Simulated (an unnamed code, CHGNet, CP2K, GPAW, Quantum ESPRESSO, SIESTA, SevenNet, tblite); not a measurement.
**Running Rh(111)/Al(100) interface (85 atoms) with CP2K**

How do the settings of CP2K change the result for Rh(111)/Al(100) interface (85 atoms)? A plane-wave run serves as the yardstick.

Program: CP2K 2026.2. Level of theory: the method is named at each step. Results are calculated unless marked as measured.

## (1) The structure

The cell holds 85 atoms: 40 Rh and 45 Al. Cell: a = 14.274 Å, b = 9.186 Å, c = 11.727 Å, α = 90.0°, β = 90.0°, γ = 108.8°. Fcc Rh(111), 2 repeat layers, 20 surface cells, strained +0.31 and -1.39 %; fcc Al(100), 3 layers, 15 cells, -0.31 and +1.43 %; outer planes 2.75 Å apart and 2.74 Å at the second interface of the periodic stack; not relaxed, displaced by a Gaussian of 0.02 Å. Then every atom was moved at random, 0.03 Å r.m.s. a Cartesian component. Regions: Rh, 40 atoms (40 Rh); Al, 45 atoms (45 Al). The structure's axis is c.

The yardstick, on the same geometry:

- method: Kohn-Sham DFT, PBE, SSSP efficiency 1.3.0 pseudopotentials, plane waves (Quantum ESPRESSO 7.5); sssp-pbe-1.3.0-efficiency, cutoffs 45/360 Ry, Γ point
- r.m.s. force component: 0.6044 eV/Å
- longest force: 1.8 eV/Å
- pressure: -4.791 GPa
- time: 4 min on 4 MPI ranks of Arm Neoverse V2, shared host
- CPU time: 16 min

## (2) PBE, DZVP-UZH, 350/50 Ry, diagonalisation

Method: Kohn-Sham DFT, PBE, GTH-PBE pseudopotentials, Gaussian and plane waves, DZVP-MOLOPT (UZH set), diagonalisation.

input.inp reads:

```
&GLOBAL
  PROJECT cell
  RUN_TYPE ENERGY_FORCE
  PRINT_LEVEL LOW
&END GLOBAL
&FORCE_EVAL
  METHOD QS
  STRESS_TENSOR ANALYTICAL
  &DFT
    BASIS_SET_FILE_NAME BASIS_MOLOPT_UZH
    POTENTIAL_FILE_NAME POTENTIAL_UZH
    &MGRID
      CUTOFF 350
      REL_CUTOFF 50
    &END MGRID
    &QS
      EPS_DEFAULT 1.0E-12
    &END QS
    &SCF
      SCF_GUESS ATOMIC
      EPS_SCF 1.0E-06
      MAX_SCF 200
      ADDED_MOS 62
      &DIAGONALIZATION
        ALGORITHM STANDARD
      &END DIAGONALIZATION
      &SMEAR ON
        METHOD FERMI_DIRAC
        ELECTRONIC_TEMPERATURE [K] 580
      &END SMEAR
      &MIXING
        METHOD BROYDEN_MIXING
        ALPHA 0.15
        NBROYDEN 8
      &END MIXING
      &PRINT
        &RESTART OFF
        &END RESTART
      &END PRINT
    &END SCF
    &XC
      &XC_FUNCTIONAL PBE
      &END XC_FUNCTIONAL
    &END XC
    &PRINT
      &MULLIKEN ON
      &END MULLIKEN
      &LOWDIN ON
      &END LOWDIN
      &HIRSHFELD ON
      &END HIRSHFELD
      &MO ON
        EIGENVALUES T
        OCCUPATION_NUMBERS T
        MO_INDEX_RANGE 397 420
        &EACH
          QS_SCF 0
        &END EACH
        ADD_LAST NUMERIC
      &END MO
    &END PRINT
  &END DFT
  &SUBSYS
    &CELL
      A 14.27420 0.00000 0.00000
      B -2.95580 8.69714 0.00000
      C 0.00000 0.00000 11.72688
    &END CELL
    &COORD
      SCALED
      Rh 0.80262 0.90222 0.00192
      Rh 0.79877 0.56318 0.18626
      Rh 0.90006 0.69779 0.00311
      Rh 0.90332 0.37445 0.19100
      Rh 0.60231 0.79914 0.00187
      Rh 0.60135 0.46784 0.18715
      Rh 0.69818 0.60286 0.00120
      Rh 0.69719 0.26383 0.18877
      Rh 0.79905 0.40444 0.00130
      Rh 0.80282 0.06638 0.18511
      Rh 0.89966 0.19946 0.00122
      Rh 0.89838 0.86735 0.19001
      Rh 0.30136 0.89527 0.99688
      Rh 0.29910 0.56649 0.18759
      Rh 0.39731 0.69776 0.99890
      Rh 0.39867 0.36150 0.18427
      Rh 0.49693 0.49831 0.99811
      Rh 0.50062 0.16426 0.18678
      Rh 0.59953 0.29112 0.00213
      Rh 0.60398 0.96721 0.18618
      Rh 0.70116 0.09575 0.00719
      Rh 0.70633 0.77100 0.18608
      Rh 0.10063 0.80060 0.00044
      Rh 0.09991 0.46463 0.18822
      Rh 0.20360 0.60280 0.99860
      Rh 0.19420 0.27423 0.18857
      Rh 0.29470 0.39384 0.99968
      Rh 0.29649 0.06649 0.19203
      Rh 0.39803 0.19193 0.00080
      Rh 0.39927 0.87055 0.18782
      Rh 0.49969 0.99482 0.99725
      Rh 0.50219 0.65740 0.18572
      Rh 0.00636 0.50349 0.00146
      Rh 0.00149 0.16425 0.18569
      Rh 0.10091 0.30504 0.99973
      Rh 0.09493 0.96457 0.18630
      Rh 0.19782 0.10104 0.00066
      Rh 0.19984 0.76265 0.18204
      Rh 0.00143 0.99975 0.00334
      Rh 0.00191 0.67133 0.18327
      Al 0.19240 0.52967 0.42312
      Al 0.05829 0.36840 0.59423
      Al 0.19412 0.53734 0.76211
      Al 0.12951 0.20751 0.42921
      Al 0.99156 0.03511 0.59574
      Al 0.11986 0.19545 0.76597
      Al 0.06041 0.86519 0.41877
      Al 0.92811 0.70471 0.59812
      Al 0.06069 0.87404 0.76687
      Al 0.99047 0.53330 0.42112
      Al 0.85720 0.36340 0.59706
      Al 0.99672 0.53116 0.76171
      Al 0.92459 0.20176 0.42462
      Al 0.79304 0.03775 0.59295
      Al 0.92919 0.20531 0.77014
      Al 0.86089 0.86314 0.42330
[... 25 atom lines left out ...]
      Al 0.32326 0.19826 0.76997
      Al 0.26262 0.86878 0.42467
      Al 0.12504 0.70199 0.59696
      Al 0.26317 0.87230 0.77093
    &END COORD
    &KIND Rh
      BASIS_SET DZVP-MOLOPT-PBE-GTH-q17
      POTENTIAL GTH-PBE-q17
    &END KIND
    &KIND Al
      BASIS_SET DZVP-MOLOPT-PBE-GTH-q3
      POTENTIAL GTH-PBE-q3
    &END KIND
  &END SUBSYS
  &PRINT
    &FORCES ON
    &END FORCES
    &STRESS_TENSOR ON
    &END STRESS_TENSOR
  &END PRINT
&END FORCE_EVAL
```

Started as:

```
$ OMP_NUM_THREADS=1 mpirun -np 4 cp2k.psmp -i input.inp > output.txt
```

Numbers of over 12 decimals in the logs are rounded to 6 here.

Log:

```text
CP2K| version string:                                       CP2K version 2026.2
 CP2K| Input file name                                                 input.inp
 GLOBAL| Basis set file name                                    BASIS_MOLOPT_UZH
 GLOBAL| Potential file name                                       POTENTIAL_UZH
 GLOBAL| Run type                                                   ENERGY_FORCE
 GLOBAL| Total number of message passing processes                             4
 GLOBAL| Number of threads for this process                                    1
 TOTAL NUMBERS AND MAXIMUM NUMBERS
  Total number of            - Atomic kinds:                                   2
                             - Atoms:                                         85
                             - Shell sets:                                    85
                             - Shells:                                       545
                             - Primitive Cartesian functions:                460
                             - Cartesian basis functions:                   1870
                             - Spherical basis functions:                   1625
  Maximum angular momentum of- Orbital basis functions:                        3
                             - Local part of the GTH pseudopotential:          2
                             - Non-local part of the GTH pseudopotential:      4
 SCF PARAMETERS         Density guess:                                    ATOMIC
                        max_scf:                                             200
                        eps_scf:                                        1.00E-06
                        added MOs                                        62    0
                        Mixing method:                            BROYDEN_MIXING
                                                charge density mixing in g-space
                        Smear method:                                FERMI_DIRAC
                        Electronic temperature [K]:                        580.0
                        Electronic temperature [a.u.]:                  1.84E-03
                        Accuracy threshold:                             1.00E-10
 Extrapolation method: initial_guess
 Number of electrons:                                                        815
 Number of occupied orbitals:                                                408
 Number of molecular orbitals:                                               470
 Number of orbital functions:                                               1625
 Number of independent orbital functions:                                   1625
 SCF WAVEFUNCTION OPTIMIZATION
  Step     Update method      Convergence         Total energy    Change
     1 NoMix/Diag. 0.15E+00    0.79452000     -4490.0394093641 -4.49E+03
     2 Broy./Diag. 0.15E+00    0.97226401     -4603.0274765043 -1.13E+02
     3 Broy./Diag. 0.15E+00    0.18033455     -4490.3852524714  1.13E+02
     4 Broy./Diag. 0.15E+00    0.20185920     -4505.5342534779 -1.51E+01
[...]
38 Broy./Diag. 0.15E+00    0.00000154     -4474.3388036178  2.58E-05
    39 Broy./Diag. 0.15E+00    0.00000089     -4474.3387710510  3.26E-05
  *** SCF run converged in    39 steps ***
  Electronic density on regular grids:       -814.9999999997        0.0000000003
  Core density on regular grids:              814.9999999993       -0.0000000007
  Total charge density on r-space grids:       -0.0000000004
  Total charge density g-space grids:          -0.0000000004
  Overlap energy of the core charge distribution:               1.4e-13
  Self energy of the core charge distribution:              -8147.866787
  Core Hamiltonian energy:                                   1923.420217
  Hartree energy:                                            2237.112982
  Exchange-correlation energy:                               -486.965591
  Electronic entropic energy:                                  -0.039592
  Fermi energy:                                                 0.360105
  Total energy:                                             -4474.338771
  Total energy (extrapolated to T->0):                      -4474.318975
 MO| EIGENVALUES AND OCCUPATION NUMBERS
 MO|
 MO|  Index      Eigenvalue [a.u.]        Eigenvalue [eV]             Occupation
 MO|    397               0.351556               9.566328               1.981135
 MO|    398               0.351888               9.575364               1.977438
 MO|    399               0.352662               9.596414               1.965824
[...]
MO|    419               0.368453              10.026105               0.021017
 MO|    420               0.368653              10.031552               0.018867
 MO| Sum:                                                             815.000000
 MO| E(Fermi):            0.360105 a.u.          9.798942 eV
 !-----------------------------------------------------------------------------!
                     Mulliken Population Analysis
 #  Atom  Element  Kind  Atomic population                           Net charge
       1     Rh       1         16.967394                              0.032606
       2     Rh       1         16.994111                              0.005889
       3     Rh       1         16.962910                              0.037090
[...]
# Total charge                            815.000000                  0.000000
 !-----------------------------------------------------------------------------!
 !-----------------------------------------------------------------------------!
                           Hirshfeld Charges
  #Atom  Element  Kind  Ref Charge     Population                    Net charge
      1       Rh     1      17.000         17.239                        -0.239
      2       Rh     1      17.000         17.252                        -0.252
      3       Rh     1      17.000         17.226                        -0.226
[...]
84       Al     2       3.000          2.985                         0.015
     85       Al     2       3.000          2.635                         0.365
  Total Charge                                                           -0.000
 !-----------------------------------------------------------------------------!
 LOWDIN POPULATION ANALYSIS
 #  Atom  Element  Kind  Atomic population                           Net charge
[...]
84     Al       2          3.074315                             -0.074315
      85     Al       2          2.890510                              0.109490
 # Total charge                            815.000000                  0.000000
 ENERGY| Total FORCE_EVAL ( QS ) energy [hartree]          -4474.338747
 FORCES| Atomic forces [hartree/bohr]
 FORCES|   Atom     x               y               z               |f|
 FORCES|      1 -2.33925085E-03 -3.47383884E-03 -2.52229574E-02   2.55682857E-02
 FORCES|      2 -1.71736751E-03  6.91271220E-03  2.13213022E-02   2.24796100E-02
 FORCES|      3 -1.64158346E-03  3.69646527E-03 -2.24778880E-02   2.28388726E-02
[...]
FORCES|     84  1.71912915E-03  1.09497088E-03 -2.61889218E-03   3.31857839E-03
 FORCES|     85 -2.99050691E-03 -4.90299501E-03  1.46056536E-02   1.56941902E-02
 FORCES| Sum    -1.18832706E-04 -1.00238728E-04 -2.95496351E-04
 FORCES| Total atomic force                                       3.33896852E-04
 STRESS| Analytical stress tensor [bar]
 STRESS|                        x                   y                   z
 STRESS|      x       -3.62042542835E+04  -2.15926243503E+04   4.88312272374E+03
 STRESS|      y       -2.15926243503E+04   5.99975511706E+04  -1.35089694200E+04
 STRESS|      z        4.88312272374E+03  -1.35089694200E+04  -1.41269124346E+05
 STRESS| 1/3 Trace                                            -3.91586091530E+04
```

Banners, paths, timers and routine set-up lines are dropped from the logs unmarked, and long logs keep their key lines alone; longer cuts are marked.

Compared with the plane-wave run:

- r.m.s. force component: 0.615 eV/Å
- r.m.s. difference of force components: 29.87 meV/Å
- longest difference of force vectors: 144.5 meV/Å
- force difference over r.m.s. force: 4.943 %
- slope of forces against the reference's: 1.017
- correlation of force components: 0.999
- pressure: -3.916 GPa
- pressure difference: 0.8754 GPa

Length of the force difference by element (eV/Å):

```csv
element,atoms,mean,most
Al,45,0.025,0.042
Rh,40,0.064,0.14
```

A closer look about Rh26, which bears the longest force: 10 atoms, nearest first, numbered in the order of the input, with positions taken from that point.

```
atom      x      y      z  distance (Å)  Mulliken charge (e)     Fx     Fy  Fz (eV/Å)
Rh26   0.00   0.00   0.00          0.00                 0.03   1.16  -1.13       1.05
Rh24  -1.91   1.66   0.00          2.53                 0.03  -0.25   0.62       1.11
Rh34  -2.43  -0.96  -0.03          2.61                 0.04  -0.43   0.47       1.12
Rh14   0.63   2.54  -0.01          2.62                 0.04   0.47   0.00       1.03
Rh35  -1.42   0.27  -2.21          2.65                 0.03  -0.24  -0.56      -1.19
Rh27   1.08   1.04  -2.22          2.68                 0.04   0.78   0.47      -0.83
Rh37   0.56  -1.51  -2.20          2.73                 0.04   0.19  -0.07      -0.67
Rh36  -0.50  -2.69  -0.03          2.74                 0.02   0.90   0.10       1.10
Rh28   2.07  -1.81   0.04          2.75                 0.03   0.21  -0.04       0.88
Rh16   2.66   0.76  -0.05          2.77                 0.04  -0.22   0.22       0.67
```

Forces lie 4.9 % from the reference's.

The difference per atom is largest on Rh (0.064 eV/Å on average, against 0.025 on Al).

## (3) PBE+D3(BJ), DZVP-UZH, 350/50 Ry, diagonalisation

Method: Kohn-Sham DFT, PBE+D3(BJ), GTH-PBE pseudopotentials, Gaussian and plane waves, DZVP-MOLOPT (UZH set), diagonalisation.

input.inp: that of step 2 with these lines changed.

```diff
@@ -43,2 +43,10 @@
       &END XC_FUNCTIONAL
+      &VDW_POTENTIAL
+        POTENTIAL_TYPE PAIR_POTENTIAL
+        &PAIR_POTENTIAL
+          TYPE DFTD3(BJ)
+          PARAMETER_FILE_NAME dftd3.dat
+          REFERENCE_FUNCTIONAL PBE
+        &END PAIR_POTENTIAL
+      &END VDW_POTENTIAL
     &END XC
@@ -49,4 +57,2 @@
       &END LOWDIN
-      &HIRSHFELD ON
-      &END HIRSHFELD
       &MO ON
```

Log:

```text
CP2K| version string:                                       CP2K version 2026.2
 CP2K| Input file name                                                 input.inp
 GLOBAL| Basis set file name                                    BASIS_MOLOPT_UZH
 GLOBAL| Potential file name                                       POTENTIAL_UZH
 GLOBAL| Run type                                                   ENERGY_FORCE
 GLOBAL| Total number of message passing processes                             4
 GLOBAL| Number of threads for this process                                    1
[... lines left out ...]
                        Smear method:                                FERMI_DIRAC
[... lines left out ...]
 Number of electrons:                                                        815
[... lines left out ...]
  Step     Update method    Convergence         Total energy    Change
[... lines left out ...]
  *** SCF run converged in    39 steps ***
[... lines left out ...]
  Fermi energy:                                                 0.360105
  Total energy:                                             -4475.620033
  Total energy (extrapolated to T->0):                      -4475.600236
[... lines left out ...]
 MO| E(Fermi):            0.360105 a.u.          9.798942 eV
[... lines left out ...]
      84     Al       2          3.074315                             -0.074315
      85     Al       2          2.890510                              0.109490
 # Total charge                            815.000000                  0.000000
 ENERGY| Total FORCE_EVAL ( QS ) energy [hartree]          -4475.620009
 FORCES| Atomic forces [hartree/bohr]
 FORCES|   Atom     x               y               z               |f|
 FORCES|      1 -2.26967285E-03 -3.47575963E-03 -2.49746039E-02   2.53172502E-02
 FORCES|      2 -1.69954987E-03  6.88987704E-03  2.10624029E-02   2.22257439E-02
 FORCES|      3 -1.64805479E-03  3.69938987E-03 -2.21604722E-02   2.25274965E-02
[...]
FORCES|     84  1.70668322E-03  1.08471269E-03 -2.56746474E-03   3.26821731E-03
 FORCES|     85 -2.99747639E-03 -4.90322168E-03  1.52210215E-02   1.62697862E-02
 FORCES| Sum    -1.18832706E-04 -1.00238728E-04 -2.95496351E-04
 FORCES| Total atomic force                                       3.33896852E-04
 STRESS| Analytical stress tensor [bar]
 STRESS|                        x                   y                   z
 STRESS|      x       -7.59947471912E+04  -2.15785280405E+04   4.88188484389E+03
 STRESS|      y       -2.15785280405E+04   2.02370608725E+04  -1.35210867311E+04
 STRESS|      z        4.88188484389E+03  -1.35210867311E+04  -1.79082824427E+05
 STRESS| 1/3 Trace                                            -7.82801702485E+04
```

Against the reference:

```
r.m.s. force component                  : 0.6172 eV/Å
r.m.s. difference of force components   : 26.02 meV/Å
longest difference of force vectors     : 141.9 meV/Å
force difference over r.m.s. force      : 4.306 %
slope of forces against the reference's : 1.02
correlation of force components         : 0.9993
pressure                                : -7.828 GPa
pressure difference                     : -3.037 GPa
```

Against the first run (4.9 %), the force difference from the reference is 4.3 %; another functional landing nearer a PBE reference means that errors partly cancel.

The difference per atom is largest on Rh (0.059 eV/Å on average, against 0.010 on Al).

[end of part 1 of 2]

[Also dropped from logs without a mark: logging warnings of Python, and SIESTA's first energy breakdown and zero terms.]

[Logs are printed without paths, hosts, clocks, repeated set-up lines and the standing remarks that a program may print on its own settings, such as how far it seeks lower states.]

[Hosts, paths, dates, database ids (printed as entryN), source tags and the programs' standing remarks are cut or masked in the printed files.]
